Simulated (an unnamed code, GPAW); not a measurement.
# Cutoff, mesh and smearing for a 6-layer slab of Ir(100)

Aim: the settings at which the work function of a 6-layer slab of Ir(100) stops moving.

Program: GPAW 26.7.0 and the unnamed code. Level of theory: unnamed-code plane waves; slab in vacuum with a dipole correction, relaxation; PAW set soft_1, in the first sound run; inputs show where later runs differ. Results are calculated unless marked as measured.

## 1. Set-up

The cell holds 6 atoms: 6 Ir. Its edges and angles: a = 2.715 Å, b = 2.715 Å, c = 23.600 Å, α = 90.0°, β = 90.0°, γ = 90.0°. Vacuum lies along c.

Structure file:

```cif
data_structure
_symmetry_space_group_name_H-M 'P 1'
_symmetry_Int_Tables_number 1
_cell_length_a 2.7153
_cell_length_b 2.7153
_cell_length_c 23.6000
_cell_angle_alpha 90.000
_cell_angle_beta 90.000
_cell_angle_gamma 90.000
_cell_volume 174.00
loop_
_atom_site_label
_atom_site_type_symbol
_atom_site_fract_x
_atom_site_fract_y
_atom_site_fract_z
_atom_site_occupancy
Ir1 Ir 0.50000 0.50000 0.29661 1
Ir2 Ir 0.00000 0.00000 0.37797 1
Ir3 Ir 0.50000 0.50000 0.45932 1
Ir4 Ir 0.00000 0.00000 0.54068 1
Ir5 Ir 0.50000 0.50000 0.62203 1
Ir6 Ir 0.00000 0.00000 0.70339 1
```

## 2. Relaxing the atoms

Forces are removed first; all later runs use this geometry. The lowest 3 atoms are held at bulk positions and keep their forces.

input.yaml reads:

```yaml
crystal:
  lattice:
    - [2.7152900398, 0.0, 0.0]
    - [0.0, 2.7152900398, 0.0]
    - [0.0, 0.0, 23.6]
  atoms:
    - { symbol: Ir, position: [0.5, 0.5, 0.2966101695] }
    - { symbol: Ir, position: [0.0, 0.0, 0.3779661017] }
    - { symbol: Ir, position: [0.5, 0.5, 0.4593220339] }
    - { symbol: Ir, position: [0.0, 0.0, 0.5406779661] }
    - { symbol: Ir, position: [0.5, 0.5, 0.6220338983] }
    - { symbol: Ir, position: [0.0, 0.0, 0.7033898305] }
kpoints:
  mp_grid: { grid: [12, 12, 1] }
hamiltonian:
  xc: pbe
  pseudopotentials: { kind: paw, paw: { folder: soft_1 } }
scf:
  occupations: { method: fermi_dirac, width: 0.1 }
efield:
  axis: 3
  dipole_correction: true
  ramp_width: 0.05
relax:
  f_tol: 0.02
  max_steps: 60
  constraints: [{ sites: [0, 1, 2] }]
output:
  write_potential: true
  write_density: true
  volumetric_format: npy
```

Run with:

```
$ dft run input.yaml --threads 4 --pin off --max-ram 8192MiB --backend cpu --events-out ev --progress --plain --runs-dir out
```

Numbers of over 12 decimals in the logs are rounded to 6 here.

What it wrote:

```text
Engine: dft, aarch64-unknown-linux-gnu
Pseudopotentials: kind: paw
Pseudopotential: Ir, paw, valence charge 17, recommended cutoff 420 eV (normal), soft_1/Ir.paw
Functional definition: PBE
  parameter kappa = 0.804
  parameter beta = 0.066725
  exchange = pbe_x(kappa = kappa, mu = beta*pi^2/3)
  correlation = pbe_c(beta = beta)
Crystal: 6 atoms, lattice volume = 173.998 Å³
Basis set: ecut = 420 eV, 3459 PW (Γ), exchange–correlation on 40×40×320 points (8 copies of the dense FFT grid, shifted against one another)
Bands: 62, of which v1, the nominal top of the filled ones, is band 51 counted from 1 (50 counted from 0)
Symmetry: 8 space group operations
k-points: 28 of 144
Non-local potential: Ir, projectors of the file, l = 0: 3, l = 1: 2, l = 2: 2, l = 3: 1
PAW form: soft (Blöchl's): semilocal exchange-correlation on the pseudo side does not see the compensation charge
PAW one-centre angular grid: Ir, 590 points (default); XC on 64 Gauss nodes
Initial density: superposition of atomic densities (neutral atoms: chi_scale 0, normalization atom)
Initial wavefunctions: pseudopotential atomic-orbital guess
Functional: x = pbe(κ = 0.804, μ = 0.219515), c = pbe(β = 0.066725)
iter 1 solved again at ethr=2.76e-3 eV; its pass at ethr=3.10e-3 eV (dr2=2.82e0 eV) is discarded
SCF iter   1: F=—  HF=-71619.051252 eV  |F-HF|=—  |Δ(HF+E_count)|=         —  Δρ=3.49e-2  dr2=2.80e0  ethr=2.76e-3  p=0.000 e·Å  D=5.01e-14 V/Å  ΔV_dip=-0.00 eV  dr2_dipole=1.05e-8  V_vac-E_F(+/−)=6.61/6.61 eV  ⟨swp⟩=1.3  Hψ=9651  notcnv=0
efield: sawtooth ramp at fractional position 0.9750 (placed from the atoms, in the widest stretch of the axis that holds none; the zero of the levels goes with the place), width 0.0500; the density the first Hamiltonian is built on has a dipole p = 0.000 e·Å; the dipole correction subtracts the counter field D = 5.01e-14 V/Å, which shifts the + side's vacuum level by -0.00 eV against the − side's; the planar-averaged density in the ramp window peaks in size at 3.5e-6 e/Å³
preconditioner: auto → LDOS  [metal: Δε(μ)=0.044 eV  Ē_g=6.718 eV  σ=0.100 eV  W_gap=0.11  n_scr=46 (ndim 8)  ℏωp=20.7 eV  f_vac=0.448  D(μ)=6.02/eV (n_scr^D=46)  β→1.0]
SCF iter   2: F=—  HF=-71619.108305 eV  |F-HF|=—  |Δ(HF+E_count)|=   5.71e-2  Δρ=2.94e-2  dr2=2.62e0  ethr=2.75e-3  p=-0.000 e·Å  D=-3.06e-6 V/Å  ΔV_dip=0.00 eV  dr2_dipole=1.57e-8  V_vac-E_F(+/−)=5.38/5.38 eV  ⟨swp⟩=4.2  Hψ=4607  notcnv=0  defer=1
SCF iter   3: F=—  HF=-71618.401779 eV  |F-HF|=—  |Δ(HF+E_count)|=   7.07e-1  Δρ=4.07e-3  dr2=7.04e-2  ethr=2.57e-3  p=-0.000 e·Å  D=-5.00e-7 V/Å  ΔV_dip=0.00 eV  dr2_dipole=2.99e-9  V_vac-E_F(+/−)=5.85/5.85 eV  ⟨swp⟩=3.4  Hψ=3740  notcnv=0  defer=24
SCF iter   4: F=—  HF=-71618.394784 eV  |F-HF|=—  |Δ(HF+E_count)|=   6.99e-3  Δρ=1.96e-3  dr2=7.99e-3  ethr=6.90e-5  p=-0.000 e·Å  D=-7.78e-7 V/Å  ΔV_dip=0.00 eV  dr2_dipole=4.20e-9  V_vac-E_F(+/−)=5.65/5.65 eV  ⟨swp⟩=2.7  Hψ=3638  notcnv=0  defer=24
SCF iter   5: F=—  HF=-71618.392816 eV  |F-HF|=—  |Δ(HF+E_count)|=   1.97e-3  Δρ=5.46e-4  dr2=5.59e-4  ethr=7.84e-6  p=0.000 e·Å  D=8.07e-8 V/Å  ΔV_dip=-0.00 eV  dr2_dipole=4.98e-9  V_vac-E_F(+/−)=5.61/5.61 eV  ⟨swp⟩=3.2  Hψ=3482  notcnv=0  defer=24
SCF iter   6: F=—  HF=-71618.393004 eV  |F-HF|=—  |Δ(HF+E_count)|=   1.89e-4  Δρ=2.30e-4  dr2=2.03e-4  ethr=5.48e-7  p=0.000 e·Å  D=3.95e-7 V/Å  ΔV_dip=-0.00 eV  dr2_dipole=2.00e-10  V_vac-E_F(+/−)=5.57/5.57 eV  ⟨swp⟩=2.6  Hψ=3451  notcnv=0  defer=24
SCF iter   7: F=—  HF=-71618.392976 eV  |F-HF|=—  |Δ(HF+E_count)|=   2.86e-5  Δρ=9.20e-5  dr2=2.38e-5  ethr=1.99e-7  p=0.000 e·Å  D=3.00e-7 V/Å  ΔV_dip=-0.00 eV  dr2_dipole=2.42e-10  V_vac-E_F(+/−)=5.56/5.56 eV  ⟨swp⟩=2.6  Hψ=2948  notcnv=0  defer=24
SCF iter   8: F=-71618.392973 eV  HF=-71618.392975 eV  |F-HF|=1.50e-6  |Δ(HF+E_count)|=   9.79e-7  Δρ=4.03e-5  dr2=3.96e-6  ethr=9.80e-9  p=0.000 e·Å  D=1.48e-7 V/Å  ΔV_dip=-0.00 eV  dr2_dipole=5.16e-11  V_vac-E_F(+/−)=5.56/5.56 eV  ⟨swp⟩=13.9  Hψ=16245  notcnv=0
SCF 1 converged in 8 iterations: F = -71618.392973 eV  dr2 = 3.96e-6
  greatest PAW one-centre occupation: 1.000 electrons in one spin orbital (limit 2), on the Ir atom at site 3 (counted from 0), in its partial waves of l = 0
relax step   1: F+E_penalty+E_count = -71618.39297334 eV  Δ(F+E_penalty+E_count) = +0.000e0 eV  max|allowed force component| = 1.029e0 eV/Å  Δτ_max = 0.0000 Å  (8 SCF iters, dr2 threshold 1.00e-5 eV, accepted)
Initial density: handed on by an earlier stage of this run
Initial wavefunctions: those handed on with the density
iter 1 solved again at ethr=1.36e-4 eV; its pass at ethr=3.10e-3 eV (dr2=1.39e-1 eV) is discarded
SCF iter   1: F=—  HF=-71618.371306 eV  |F-HF|=—  |Δ(HF+E_count)|=         —  Δρ=1.00e-2  dr2=1.43e-1  ethr=1.36e-4  p=-0.000 e·Å  D=-5.71e-7 V/Å  ΔV_dip=0.00 eV  dr2_dipole=1.75e-2  V_vac-E_F(+/−)=5.55/5.55 eV  ⟨swp⟩=1.9  Hψ=7138  notcnv=0  defer=17
efield: sawtooth ramp at fractional position 0.9750 (handed on by an earlier solve), width 0.0500; the density the first Hamiltonian is built on has a dipole p = -0.000 e·Å; the dipole correction subtracts the counter field D = -5.71e-7 V/Å, which shifts the + side's vacuum level by +0.00 eV against the − side's; the planar-averaged density in the ramp window peaks in size at 4.4e-6 e/Å³
preconditioner: auto → LDOS  [metal: Δε(μ)=0.030 eV  Ē_g=6.547 eV  σ=0.100 eV  W_gap=0.07  n_scr=46 (ndim 8)  ℏωp=20.7 eV  f_vac=0.450  D(μ)=6.31/eV (n_scr^D=54)  β→1.0]
SCF iter   2: F=—  HF=-71618.369485 eV  |F-HF|=—  |Δ(HF+E_count)|=   1.82e-3  Δρ=2.88e-3  dr2=3.10e-2  ethr=1.36e-4  p=0.000 e·Å  D=4.91e-4 V/Å  ΔV_dip=-0.01 eV  dr2_dipole=6.23e-3  V_vac-E_F(+/−)=5.52/5.53 eV  ⟨swp⟩=2.0  Hψ=2748  notcnv=0  defer=17
SCF iter   3: F=—  HF=-71618.364667 eV  |F-HF|=—  |Δ(HF+E_count)|=   4.82e-3  Δρ=1.32e-3  dr2=7.51e-3  ethr=3.04e-5  p=-0.001 e·Å  D=-1.55e-3 V/Å  ΔV_dip=0.04 eV  dr2_dipole=2.14e-6  V_vac-E_F(+/−)=5.58/5.54 eV  ⟨swp⟩=3.0  Hψ=3432  notcnv=0  defer=18
SCF iter   4: F=—  HF=-71618.362810 eV  |F-HF|=—  |Δ(HF+E_count)|=   1.86e-3  Δρ=2.74e-4  dr2=1.33e-4  ethr=7.36e-6  p=-0.001 e·Å  D=-8.62e-4 V/Å  ΔV_dip=0.02 eV  dr2_dipole=3.31e-7  V_vac-E_F(+/−)=5.56/5.54 eV  ⟨swp⟩=2.4  Hψ=2788  notcnv=0  defer=18
SCF iter   5: F=-71618.362788 eV  HF=-71618.362809 eV  |F-HF|=2.10e-5  |Δ(HF+E_count)|=   1.50e-6  Δρ=6.64e-5  dr2=2.24e-5  ethr=6.48e-8  p=-0.001 e·Å  D=-1.02e-3 V/Å  ΔV_dip=0.02 eV  dr2_dipole=5.01e-6  V_vac-E_F(+/−)=5.56/5.54 eV  ⟨swp⟩=13.2  Hψ=18618  notcnv=0
SCF 2 converged in 5 iterations: F = -71618.362788 eV  dr2 = 2.24e-5
  greatest PAW one-centre occupation: 1.000 electrons in one spin orbital (limit 2), on the Ir atom at site 4 (counted from 0), in its partial waves of l = 0
relax step   2: F+E_penalty+E_count = -71618.36278761 eV  Δ(F+E_penalty+E_count) = +3.019e-2 eV  max|allowed force component| = 1.319e0 eV/Å  Δτ_max = 0.1898 Å  (5 SCF iters, dr2 threshold 6.61e-5 eV, rejected (line search))
SCF iter   1: F=—  HF=-71618.438960 eV  |F-HF|=—  |Δ(HF+E_count)|=         —  Δρ=6.01e-3  dr2=3.98e-2  ethr=5.08e-4  p=-0.001 e·Å  D=-1.01e-3 V/Å  ΔV_dip=0.02 eV  dr2_dipole=3.82e-3  V_vac-E_F(+/−)=5.56/5.53 eV  ⟨swp⟩=5.0  Hψ=4743  notcnv=0  defer=22
efield: sawtooth ramp at fractional position 0.9750 (handed on by an earlier solve), width 0.0500; the density the first Hamiltonian is built on has a dipole p = -0.001 e·Å; the dipole correction subtracts the counter field D = -1.01e-3 V/Å, which shifts the + side's vacuum level by +0.02 eV against the − side's; the planar-averaged density in the ramp window peaks in size at 7.3e-6 e/Å³
preconditioner: auto → LDOS  [metal: Δε(μ)=0.025 eV  Ē_g=6.544 eV  σ=0.100 eV  W_gap=0.06  n_scr=46 (ndim 8)  ℏωp=20.7 eV  f_vac=0.452  D(μ)=6.26/eV (n_scr^D=54)  β→1.0]
SCF iter   2: F=—  HF=-71618.438684 eV  |F-HF|=—  |Δ(HF+E_count)|=   2.76e-4  Δρ=1.56e-3  dr2=1.07e-2  ethr=3.90e-5  p=-0.001 e·Å  D=-8.05e-4 V/Å  ΔV_dip=0.02 eV  dr2_dipole=1.16e-4  V_vac-E_F(+/−)=5.57/5.56 eV  ⟨swp⟩=2.1  Hψ=2977  notcnv=0  defer=22
SCF iter   3: F=—  HF=-71618.437502 eV  |F-HF|=—  |Δ(HF+E_count)|=   1.18e-3  Δρ=8.74e-4  dr2=2.91e-3  ethr=1.05e-5  p=0.000 e·Å  D=1.77e-4 V/Å  ΔV_dip=-0.00 eV  dr2_dipole=2.03e-5  V_vac-E_F(+/−)=5.54/5.54 eV  ⟨swp⟩=3.0  Hψ=3387  notcnv=0  defer=22
SCF iter   4: F=—  HF=-71618.436762 eV  |F-HF|=—  |Δ(HF+E_count)|=   7.40e-4  Δρ=1.86e-4  dr2=7.43e-5  ethr=2.85e-6  p=-0.000 e·Å  D=-2.53e-4 V/Å  ΔV_dip=0.01 eV  dr2_dipole=5.07e-6  V_vac-E_F(+/−)=5.55/5.55 eV  ⟨swp⟩=2.4  Hψ=2675  notcnv=0  defer=22
SCF iter   5: F=—  HF=-71618.436772 eV  |F-HF|=—  |Δ(HF+E_count)|=   1.03e-5  Δρ=4.86e-5  dr2=8.61e-6  ethr=7.29e-8  p=-0.000 e·Å  D=-3.16e-4 V/Å  ΔV_dip=0.01 eV  dr2_dipole=1.44e-6  V_vac-E_F(+/−)=5.55/5.55 eV  ⟨swp⟩=3.0  Hψ=3555  notcnv=0  defer=22
SCF iter   6: F=—  HF=-71618.436774 eV  |F-HF|=—  |Δ(HF+E_count)|=   2.02e-6  Δρ=1.73e-5  dr2=1.27e-6  ethr=8.44e-9  p=-0.000 e·Å  D=-3.29e-4 V/Å  ΔV_dip=0.01 eV  dr2_dipole=5.20e-7  V_vac-E_F(+/−)=5.55/5.55 eV  ⟨swp⟩=2.4  Hψ=2755  notcnv=0  defer=22
SCF iter   7: F=—  HF=-71618.436775 eV  |F-HF|=—  |Δ(HF+E_count)|=   8.15e-7  Δρ=9.32e-6  dr2=2.43e-7  ethr=1.24e-9  p=-0.000 e·Å  D=-3.34e-4 V/Å  ΔV_dip=0.01 eV  dr2_dipole=1.07e-7  V_vac-E_F(+/−)=5.55/5.55 eV  ⟨swp⟩=2.2  Hψ=2623  notcnv=0  defer=22
SCF iter   8: F=-71618.436775 eV  HF=-71618.436775 eV  |F-HF|=4.10e-9  |Δ(HF+E_count)|=   4.04e-7  Δρ=1.54e-6  dr2=5.89e-9  ethr=9.80e-11  p=-0.000 e·Å  D=-3.41e-4 V/Å  ΔV_dip=0.01 eV  dr2_dipole=1.15e-10  V_vac-E_F(+/−)=5.55/5.55 eV  ⟨swp⟩=11.6  Hψ=13540  notcnv=0
SCF 3 converged in 8 iterations: F = -71618.436775 eV  dr2 = 5.89e-9
relax step   3: F+E_penalty+E_count = -71618.43677540 eV  Δ(F+E_penalty+E_count) = -4.380e-2 eV  max|allowed force component| = 1.120e-1 eV/Å  Δτ_max = 0.0809 Å  (8 SCF iters, accepted)
[...]
relax step   4: F+E_penalty+E_count = -71618.43730003 eV  Δ(F+E_penalty+E_count) = -5.246e-4 eV  max|allowed force component| = 1.929e-2 eV/Å  Δτ_max = 0.0099 Å  (5 SCF iters, dr2 threshold 7.84e-7 eV, accepted)
iter 1 solved again at ethr=4.98e-11 eV; its pass at ethr=3.10e-3 eV (dr2=5.08e-8 eV) is discarded
SCF iter   1: F=—  HF=-71618.437280 eV  |F-HF|=—  |Δ(HF+E_count)|=         —  Δρ=4.33e-6  dr2=5.08e-8  ethr=4.98e-11  p=-0.000 e·Å  D=-4.35e-4 V/Å  ΔV_dip=0.01 eV  dr2_dipole=1.27e-8  V_vac-E_F(+/−)=5.56/5.55 eV  ⟨swp⟩=1.0  Hψ=4256  notcnv=0  defer=23
efield: sawtooth ramp at fractional position 0.9750 (handed on by an earlier solve), width 0.0500; the density the first Hamiltonian is built on has a dipole p = -0.000 e·Å; the dipole correction subtracts the counter field D = -4.35e-4 V/Å, which shifts the + side's vacuum level by +0.01 eV against the − side's; the planar-averaged density in the ramp window peaks in size at 6.7e-6 e/Å³
preconditioner: auto → LDOS  [metal: Δε(μ)=0.014 eV  Ē_g=6.539 eV  σ=0.100 eV  W_gap=0.04  n_scr=46 (ndim 8)  ℏωp=20.7 eV  f_vac=0.451  D(μ)=6.27/eV (n_scr^D=54)  β→1.0]
SCF iter   2: F=-71618.437300 eV  HF=-71618.437300 eV  |F-HF|=1.42e-8  |Δ(HF+E_count)|=   2.04e-5  Δρ=2.16e-6  dr2=2.26e-8  ethr=4.98e-11  p=-0.000 e·Å  D=-4.25e-4 V/Å  ΔV_dip=0.01 eV  dr2_dipole=1.37e-9  V_vac-E_F(+/−)=5.56/5.55 eV  ⟨swp⟩=11.6  Hψ=13307  notcnv=0
SCF 5 converged in 2 iterations: F = -71618.437300 eV  dr2 = 2.26e-8
relax step   5: F+E_penalty+E_count = -71618.43730005 eV  Δ(F+E_penalty+E_count) = -2.350e-8 eV  max|allowed force component| = 1.921e-2 eV/Å  Δτ_max = 0.0000 Å  (2 SCF iters, accepted)
NSCF: frozen V_eff on 28 k-points
the band table was solved once a step of the walk had ended and its energy, with any forces and stress, was formed, with the checks that follow a solve (8902 applications of the Hamiltonian). They found nothing against the state; the energy, forces and stress were not computed again (output.eigenvalues in the input reference)
WARN: The output density's exchange-correlation potential varies sharply where the density is thin. Do not read a vacuum level from v_tot or v_xc, or from such a field of the output density. On a cell that repeats whose density bears no net charge and no dipole along the vacuum's axis use v_es (v_loc + v_h of the components); under efield.dipole_correction with no amplitude use v_es + v_field, which holds any externa [...]
SCF converged after 2 iterations
Free energy (F): -71618.437300 eV
Harris-Foulkes:  -71618.437300 eV  (|F-HF|=1.42e-8)
Internal energy: -71618.227699 eV  (E = F + TS)
E sigma→0 (E₀):  -71618.332499 eV
Entropy (-TS):   -0.209602 eV (-34.934 meV/atom)
Fermi energy:    9.687541 eV
Dipole field:    D = -0.000479 V/Å  (p = -0.000460 e·Å, saw-weighted, corrected)
Work function:   Φ+ = 5.5571 eV   Φ− = 5.5458 eV
Levels:          The Fermi level and band energies are counted from a zero that moves with the ramp; work functions are not
--- Per-component energies (eV) ---
  E_band       = -2103.106643
  E_kinetic    = 3234.991390
  E_local      = -138978.509782  (includes V_loc(G=0)·N_el)
  E_nonlocal   = 1140.300507
  E_hartree    = 67859.355059
  E_xc         = -1377.788690
  E_vxc        = -1535.058696  (∫ρ·V_xc dr)
  E_paw        = -55591.107640  (= ΣΔE_a)
  E_vpaw       = -1683.544018  (= ΣTr[D̂ρ^β])
  E_aug_tail   = 0.002102  (compensation charges beyond the density's cutoff)
  E_efield     = 0.000000  (sawtooth field / dipole correction)
  E_vefield    = 0.001072  (∫n·V_field dr)
  E_ewald      = 52094.529356
  E_smearing   = -0.209602  (= −TS)
  E_closure    = -0.000000  (closes the sum)
  Σ components = -71618.437300   (vs F -71618.437300, Δ=0.00e0)
--- Forces (eV/Å), atoms counted from 1 ---
  atom   1  Ir    -0.00000000     0.00000000     0.67292781
  atom   2  Ir     0.00000000     0.00000000    -0.91467497
  atom   3  Ir    -0.00000000     0.00000000     0.23728876
  atom   4  Ir     0.00000000     0.00000000     0.01921067
  atom   5  Ir     0.00000000     0.00000000    -0.00918231
  atom   6  Ir    -0.00000000     0.00000000    -0.00559032
  max |Σ_I F_I| component: 2.04e-5 eV/Å
--- Band table (eV; the first three rows and the last of 28) ---
  k-point 0: bands = [... 47 lower, 8.7442, 8.9928, 9.0673, 9.0673, 9.5677, 10.1399, 10.2805, 10.2805, ... 7 higher]
  k-point 1: bands = [... 47 lower, 8.5287, 8.8193, 8.9893, 9.3369, 9.4785, 9.6862, 9.7687, 10.1212, ... 7 higher]
  k-point 2: bands = [... 47 lower, 8.4805, 8.5628, 8.7006, 8.7205, 9.3386, 9.3523, 9.6660, 10.1301, ... 7 higher]
  k-point 27: bands = [... 47 lower, 10.3630, 11.1635, 11.2241, 11.2512, 11.3349, 11.8739, 11.9879, 12.6549, ... 7 higher]
--- Relaxed structure (5 steps of the walk, 4 accepted, 0 SCFs on fresh bases) ---
  F+E_penalty+E_count = -71618.43730005 eV   max|allowed force component| = 1.921e-2 eV/Å
  atoms:
    - { symbol: Ir, position: [0.5, 0.5, 0.2966101695] }
    - { symbol: Ir, position: [0.0, 0.0, 0.3779661017] }
    - { symbol: Ir, position: [0.5, 0.5, 0.4593220339] }
    - { symbol: Ir, position: [0, 0.0, 0.542441] }
    - { symbol: Ir, position: [0.5, 0.5, 0.625494] }
    - { symbol: Ir, position: [0, 0.0, 0.703743] }
```

It took 30 s on 4 threads of Arm Neoverse V2, shared host; peak memory 0.6 GiB.

Relaxation path:

| step | energy less that of the first step (eV) | largest force component (eV/Å) |
| --- | --- | --- |
| 1 | 0.0000 | 1.0286 |
| 2 | 0.0302 | 1.3188 |
| 3 | -0.0438 | 0.1120 |
| 4 | -0.0443 | 0.0193 |
| 5 | -0.0443 | 0.0192 |

Relaxation step 2 was tried and not accepted.

The run keeps the 8 symmetry operations that it works with, so distortions that break them were not tested.

The atoms that moved most (Å):

| atom | dx | dy | dz | length |
| --- | --- | --- | --- | --- |
| Ir5 | 0.000 | 0.000 | 0.082 | 0.082 |
| Ir4 | 0.000 | 0.000 | 0.042 | 0.042 |
| Ir6 | 0.000 | 0.000 | 0.008 | 0.008 |

The relaxed structure:

```cif
data_structure
_symmetry_space_group_name_H-M 'P 1'
_symmetry_Int_Tables_number 1
_cell_length_a 2.7153
_cell_length_b 2.7153
_cell_length_c 23.6000
_cell_angle_alpha 90.000
_cell_angle_beta 90.000
_cell_angle_gamma 90.000
_cell_volume 174.00
loop_
_atom_site_label
_atom_site_type_symbol
_atom_site_fract_x
_atom_site_fract_y
_atom_site_fract_z
_atom_site_occupancy
Ir1 Ir 0.50000 0.50000 0.29661 1
Ir2 Ir 0.00000 0.00000 0.37797 1
Ir3 Ir 0.50000 0.50000 0.45932 1
Ir4 Ir 0.00000 0.00000 0.54244 1
Ir5 Ir 0.50000 0.50000 0.62549 1
Ir6 Ir 0.00000 0.00000 0.70374 1
```

This step gave:

| Quantity | Value |
| --- | --- |
| free energy | -71618.4373 eV |
| smearing term TS | 0.2096 eV |
| symmetry operations | 8 |
| upper work function | 5.557 eV |
| lower work function | 5.546 eV |
| dipole along the normal | -4.60e-4 e·Å |
| dipole field | -4.79e-4 V/Å |
| vacuum level above | 15.24 eV |
| vacuum level below | 15.23 eV |

The electrostatic potential energy of an electron (with the applied field's), less the Fermi level, planar mean oscillates, so the rows of the table below give means over windows of 1.92 Å about each position, cut where the curve ends. Its maxima inside the range that stand out by 2 % of the span (Å: eV): 8.0: -4.54, 9.9: -4.92, 11.8: -4.30, 13.7: -4.54, 15.6: -6.05. Its minima: 7.1: -20.9, 8.8: -21.6, 10.8: -21.5, 12.8: -21.6, 14.8: -21.8, 16.7: -21.0.

Electrostatic potential energy of an electron (with the applied field's), less the Fermi level, planar mean against z; means over each step:

z (Å), electrostatic potential energy of an electron (with the applied field's), less the Fermi level, planar mean (eV) and a bar from the least value:
```
     0.96        5.5 ##############################
     2.88        5.5 ##############################
     4.80        5.1 #############################
     6.72      -11.6 ####
     8.64      -13.8 
    10.56      -13.9 
    12.48      -13.6 
    14.40      -13.8 
    16.32      -13.8 
    18.24        3.2 ##########################
    20.16        5.5 ##############################
    22.08        5.6 ##############################
```

Valence density, planar mean against z:

| z (Å) | valence density, planar mean (e/Å³) |
| --- | --- |
| 3.0 | 5.8e-5 |
| 3.5 | 2.2e-4 |
| 4.0 | 8.4e-4 |
| 4.5 | 0.00332 |
| 5.0 | 0.0129 |
| 5.5 | 0.0514 |
| 6.0 | 0.215 |
| 6.5 | 1.06 |
| 7.0 | 1.93 |
| 7.5 | 1.13 |
| 8.0 | 0.521 |
| 8.5 | 1.31 |
| 9.0 | 1.95 |
| 9.5 | 0.938 |
| 10.0 | 0.554 |
| 10.5 | 1.51 |
| 11.0 | 1.84 |
| 11.5 | 0.753 |
| 12.0 | 0.569 |
| 12.5 | 1.59 |
| 13.0 | 1.79 |
| 13.5 | 0.705 |
| 14.0 | 0.602 |
| 14.5 | 1.67 |
| 15.0 | 1.72 |
| 15.5 | 0.678 |
| 16.0 | 0.912 |
| 16.5 | 1.90 |
| 17.0 | 1.35 |
| 17.5 | 0.307 |
| 18.0 | 0.0688 |
| 18.5 | 0.0178 |
| 19.0 | 0.00450 |
| 19.5 | 0.00116 |
| 20.0 | 3.0e-4 |
| 20.5 | 7.0e-5 |

The relaxation lowered the energy of the cell by 0.0443 eV.

(Continued in part 2 of 3.)

[Logs are printed without paths, hosts, clocks, repeated set-up lines and the standing remarks that a program may print on its own settings, such as how far it seeks lower states.]

[Hosts, paths, dates, database ids (printed as entryN), source tags and the programs' standing remarks are cut or masked in the printed files.]
